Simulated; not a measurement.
# linear Cu chain: one bond drawn out, part 5 of 5

Wanted: the passage from contact to tunnelling in a linear Cu chain.

DFT PBE, plane waves, PAW; relaxation of a chain's period (the session's first sound run).

So far, conductance of the junction (G₀): step 4 (transmission between the leads, stretch of the bond -0.2 Å …) 1.09; step 9 (stretch of the bond 1.8 Å) 0.283; step 11 (stretch of the bond 2.5 Å, k-mesh 1×1×4) 0.0813; step 12 (stretch of the bond 3.3 Å, k-mesh 1×1×4) 0.0162; step 13 (stretch of the bond 4.2 Å, k-mesh 1×1×4) 0.00241.

## Step 16: A repeat with changed settings

This step: DFT r2SCAN, plane waves, PAW; transmission of a junction in a chain; changed: hamiltonian.xc = "r2scan", scf.lower_state_search = "off".

The atoms of the transmission run (1.2 Å) are kept and the input is varied, to see whether the result depends on it.

File input.yaml:

```yaml
crystal:
  lattice:
    - [7.5, 0.0, 0.0]
    - [0.0, 7.5, 0.0]
    - [0.0, 0.0, 28.8304158155]
  atoms:
    - { symbol: Cu, position: [0.5, 0.5, 0.0] }
    - { symbol: Cu, position: [0.5, 0.5, 0.079864774] }
    - { symbol: Cu, position: [0.5, 0.5, 0.159729549] }
    - { symbol: Cu, position: [0.5, 0.5, 0.239594323] }
    - { symbol: Cu, position: [0.5, 0.5, 0.319459097] }
    - { symbol: Cu, position: [0.5, 0.5, 0.399323871] }
    - { symbol: Cu, position: [0.5, 0.5, 0.520811354] }
    - { symbol: Cu, position: [0.5, 0.5, 0.600676129] }
    - { symbol: Cu, position: [0.5, 0.5, 0.680540903] }
    - { symbol: Cu, position: [0.5, 0.5, 0.760405677] }
    - { symbol: Cu, position: [0.5, 0.5, 0.840270451] }
    - { symbol: Cu, position: [0.5, 0.5, 0.920135226] }
kpoints:
  mp_grid: { grid: [1, 1, 5] }
scf:
  occupations: { method: fermi_dirac, width: 0.05 }
  lower_state_search: "off"
hamiltonian:
  xc: r2scan
output:
  transmission:
    e_range: [-2, 2]
    de: 0.035
    kmesh: [1, 1]
    reduced_basis: true
    leads: [[11, 0]]
  dos: { projected: true, e_range: [-4, 3] }
  write_potential: true
  write_density: true
  volumetric_format: npy
```

The run is started by

```sh
$ dft run input.yaml --threads 4 --pin off --max-ram 8192MiB --backend cpu --events-out ev --progress --plain --runs-dir out
```

Numbers of over 12 decimals in the logs are rounded to 6 here.

The program printed:

```text
[...]
Crystal: 12 atoms, lattice volume = 1621.711 Å³
Basis set: ecut = 500 eV, 41257 PW (Γ), exchange–correlation on 240×240×864 points (64 copies of the dense FFT grid, shifted against one another)
Bands: 137, of which v1, the nominal top of the filled ones, is band 114 counted from 1 (113 counted from 0)
Symmetry: 16 space group operations
[...]
k-points: 3 of 5
[...]
SCF iter   1: F=-79543.217321 eV  HF=-79546.488233 eV  |F-HF|=3.27e0  |Δ(HF+E_count)|=         —  Δρ=1.91e-2  dr2=3.77e0  dr2_τ=1.94e-2  ethr=1.77e-3  ⟨swp⟩=8.0  Hψ=1735  notcnv=0  defer=6
[...]
SCF iter  17: F=-79545.907722 eV  HF=-79545.907722 eV  |F-HF|=9.52e-8  |Δ(HF+E_count)|=   1.21e-7  Δρ=2.14e-6  dr2=8.38e-8  dr2_τ=5.38e-10  ethr=4.39e-11  ⟨swp⟩=11.3  Hψ=1295  notcnv=0
SCF 1 converged in 17 iterations: F = -79545.907722 eV  dr2 = 8.38e-8
[...]
transmission: 40 of 240 steps passed
transmission: 80 of 240 steps passed
[...]
transmission: 240 of 240 steps passed
[...]
SCF converged after 17 iterations
Free energy (F): -79545.907722 eV
[...]
Internal energy: -79545.759527 eV  (E = F + TS)
E sigma→0 (E₀):  -79545.833624 eV
Entropy (-TS):   -0.148196 eV (-12.350 meV/atom)
Fermi energy:    -3.344394 eV
[...]
--- Band table (eV) ---
  k-point 0: bands = [... 110 lower, -3.5490, -3.5029, -3.4624, -3.4624, -3.3822, -2.4789, -2.1837, -0.7096, ... 19 higher]
  k-point 1: bands = [... 110 lower, -3.5404, -3.5062, -3.4652, -3.4652, -3.3003, -2.6325, -2.0038, -0.9890, ... 19 higher]
  k-point 2: bands = [... 110 lower, -3.5271, -3.5101, -3.4709, -3.4709, -3.1646, -2.8255, -1.7299, -1.3053, ... 19 higher]
--- Transmission ---
  basis      : 593 plane waves across, 40 finite elements along
  points     : 1, standing for a mesh of 1 x 1
[...]
filled         : 59.4 meV over the level at which it is neutral
    channels       : 1.000000e0 a spin
[...]
junction   : crystal 0 to crystal 0, -0.45 to 26.07 Å
    transmission   : 5.166776e-1 a spin
[...]
conductance    : 7.1953e13 S/m² at 300 K (6.7980e13 on every other energy)
[...]
resistance     : 6.8846e-3 Ω µm² beyond half of each lead's own
```

Run time: 3.4 min. Hardware: 4 threads of Intel Xeon Platinum 8259CL at 2.50GHz (Skylake/Cascade Lake), shared host; peak memory 6 GiB; 12 min of CPU time.

Numbers from this step:

* energy at zero smearing: -79545.8336 eV
* transmission at the energy nearest the Fermi level, one spin: 0.5167
* step of the lead's Hamiltonian: 7.1 meV
* conductance of the lead as this run defines it: 1.035 G₀
* conductance of the junction: 0.5224 G₀

Transmission, one spin against energy, zero at the Fermi level:

```
energy (eV)  transmission, one spin
      -2.00                   0.115
      -1.90                   0.132
      -1.79                   0.150
      -1.69                   0.170
      -1.58                   0.190
      -1.48                   0.210
      -1.37                   0.229
      -1.23                   0.259
      -1.12                   0.287
      -1.02                   0.306
      -0.92                   0.311
      -0.81                   0.361
      -0.70                   0.627
      -0.60                   0.621
      -0.49                   0.701
      -0.39                   0.751
      -0.28                   0.819
      -0.18                    1.03
      -0.07                   0.510
      -0.01                   0.517
       0.07                   0.525
       0.17                   0.539
       0.28                   0.553
       0.38                   0.568
       0.48                   0.583
       0.59                   0.599
       0.69                   0.615
       0.80                   0.631
       0.91                   0.648
       1.01                   0.664
       1.11                   0.681
       1.22                   0.697
       1.36                   0.718
       1.47                   0.733
       1.57                   0.748
       1.68                   0.764
       1.78                   0.778
       1.89                   0.793
       1.99                   0.809
```

It took 3.4 min against 49 s for the run it varies, and the conductance is 0.522 G₀ against 0.619 G₀.

Side by side:

```
                                                    quantity  this run  the run it varies  difference
transmission at the energy nearest the Fermi level, one spin   0.51668            0.60634     -0.0897
         conductance of the lead as this run defines it (G₀)    1.0352             1.0841     -0.0489
                            conductance of the junction (G₀)   0.52237            0.61851     -0.0961
```

The two runs differ clearly in the conductance of the junction: 0.522 G₀ against 0.619 G₀.

## Step 17: A repeat with changed settings: basis.xc_grid = 2

This step: DFT PBE, plane waves, PAW; transmission of a junction in a chain; changed: basis.xc_grid = 2.

The atoms of the transmission run (1.2 Å) are kept and the input is varied, to see whether the result depends on it.

input.yaml, as its differences from that of step 16:

```diff
@@ -22,5 +22,4 @@
   occupations: { method: fermi_dirac, width: 0.05 }
-  lower_state_search: "off"
 hamiltonian:
-  xc: r2scan
+  xc: pbe
 output:
@@ -36 +35,3 @@
   volumetric_format: npy
+basis:
+  xc_grid: 2
```

The program printed:

```text
[...]
Crystal: 12 atoms, lattice volume = 1621.711 Å³
Basis set: ecut = 420 eV, 31721 PW (Γ), exchange–correlation on 108×108×400 points (8 copies of the dense FFT grid, shifted against one another)
Bands: 137, of which v1, the nominal top of the filled ones, is band 114 counted from 1 (113 counted from 0)
Symmetry: 16 space group operations
[...]
k-points: 3 of 5
[...]
SCF iter   1: F=—  HF=-79477.492955 eV  |F-HF|=—  |Δ(HF+E_count)|=         —  Δρ=2.12e-3  dr2=1.08e-1  ethr=1.77e-3  ⟨swp⟩=8.0  Hψ=1796  notcnv=0  defer=8
[...]
SCF iter  16: F=-79477.523371 eV  HF=-79477.523371 eV  |F-HF|=6.46e-9  |Δ(HF+E_count)|=   4.28e-8  Δρ=1.93e-6  dr2=6.06e-8  ethr=4.39e-11  ⟨swp⟩=12.0  Hψ=1600  notcnv=0
SCF 1 converged in 16 iterations: F = -79477.523371 eV  dr2 = 6.06e-8
[...]
transmission: 36 of 216 steps passed
transmission: 72 of 216 steps passed
[...]
transmission: 216 of 216 steps passed
[...]
SCF converged after 16 iterations
Free energy (F): -79477.523371 eV
[...]
Internal energy: -79477.336147 eV  (E = F + TS)
E sigma→0 (E₀):  -79477.429759 eV
Entropy (-TS):   -0.187224 eV (-15.602 meV/atom)
Fermi energy:    -3.313904 eV
[...]
--- Band table (eV) ---
  k-point 0: bands = [... 110 lower, -3.4939, -3.4612, -3.4091, -3.4091, -3.3946, -2.5328, -2.2511, -0.8237, ... 19 higher]
  k-point 1: bands = [... 110 lower, -3.4846, -3.4641, -3.4121, -3.4121, -3.3126, -2.6831, -2.0759, -1.0883, ... 19 higher]
  k-point 2: bands = [... 110 lower, -3.4703, -3.4679, -3.4183, -3.4183, -3.1777, -2.8739, -1.8115, -1.3933, ... 19 higher]
--- Transmission ---
  basis      : 497 plane waves across, 36 finite elements along
  points     : 1, standing for a mesh of 1 x 1
[...]
filled         : 48.0 meV over the level at which it is neutral
    channels       : 1.000000e0 a spin
[...]
junction   : crystal 0 to crystal 0, -0.45 to 26.07 Å
    transmission   : 6.063330e-1 a spin
[...]
conductance    : 8.5195e13 S/m² at 300 K (8.5237e13 on every other energy)
[...]
resistance     : 5.0409e-3 Ω µm² beyond half of each lead's own
```

Wall time 57 s (4 threads); peak memory 3.2 GiB; 3.3 min of CPU time.

Numbers from this step:

```yaml
energy_at_zero_smearing: -79477.4298 eV
transmission_at_the_energy_nearest_the_fermi_level_one_spin: 0.6063
step_of_the_lead_s_hamiltonian: 1 meV
conductance_of_the_lead_as_this_run_defines_it: 1.084 G₀
conductance_of_the_junction: 0.6185 G₀
```

The transmission, one spin by energy, zero at the Fermi level:

```
energy (eV)  transmission, one spin
      -2.00                   0.114
      -1.90                   0.131
      -1.79                   0.149
      -1.69                   0.167
      -1.58                   0.185
      -1.48                   0.202
      -1.37                   0.220
      -1.23                   0.246
      -1.12                   0.270
      -1.02                   0.313
      -0.92                   0.343
      -0.81                   0.402
      -0.70                   0.507
      -0.60                   0.685
      -0.49                   0.701
      -0.39                   0.777
      -0.28                   0.889
      -0.18                    1.12
      -0.14                    1.18
      -0.07                   0.596
      -0.01                   0.606
       0.07                   0.613
       0.17                   0.619
       0.28                   0.624
       0.38                   0.629
       0.48                   0.635
       0.59                   0.642
       0.69                   0.650
       0.80                   0.660
       0.91                   0.671
       1.01                   0.682
       1.11                   0.694
       1.22                   0.707
       1.36                   0.725
       1.47                   0.738
       1.57                   0.752
       1.68                   0.767
       1.78                   0.781
       1.89                   0.796
       1.99                   0.811
```

It took 57 s against 49 s for the run it varies, and the conductance is 0.619 G₀ against 0.619 G₀.

The transmission at the energy nearest the Fermi level, one spin, channels at the energy nearest the Fermi level, one spin, step of the lead's Hamiltonian and conductance of the lead as this run defines it stay within 0.2 % plus 0.001 of the run it varies.

## Step 18: Outcome

```json
{
  "conductance, bond stretched by -0.2 Å": "1.09 G₀",
  "conductance, bond stretched by 0.3 Å": "1.06 G₀",
  "conductance, bond stretched by 0.7 Å": "0.910 G₀",
  "conductance, bond stretched by 1.2 Å": "0.619 G₀",
  "conductance, bond stretched by 1.8 Å": "0.283 G₀",
  "conductance, bond stretched by 2.5 Å": "0.0813 G₀",
  "conductance, bond stretched by 3.3 Å": "0.0162 G₀",
  "conductance, bond stretched by 4.2 Å": "0.00241 G₀",
  "mean slope of −ln G over the 4 widest gaps": "1.99 per Å, one decade in 1.15 Å"
}
```

In words: The conductance falls from 1.09 G₀ to 0.00241 G₀ as the bond goes from -0.2 to 4.2 Å of stretch. If the last points tunnel through a flat barrier, the slope of 1.99 per Å, fitted over the 4 widest gaps, answers to an apparent barrier of 3.8 eV; this is no work function, since the chain's confinement and orbital character enter. The other bonds were kept at the relaxed length, so the jump to contact of a real chain is absent. Transport is coherent and elastic here: the atoms are frozen, so scattering by vibrations plays no part. One term of the program's error estimate for a conductance, of a junction or of the perfect wire, reaches 30 % in this session. Conductances of a perfect chain off the multiples of half a G0 come from band edges within the thermal window; the square box also splits pairs of bands that an isolated chain keeps degenerate, which moves such edges. The lead's cell of one atom keeps the chain straight and evenly spaced; a zigzag or dimerised form may lie lower.

[Logs are printed without paths, hosts, clocks, repeated set-up lines and the standing remarks that a program may print on its own settings, such as how far it seeks lower states.]

[Hosts, paths, dates, database ids (printed as entryN), source tags and the programs' standing remarks are cut or masked in the printed files.]
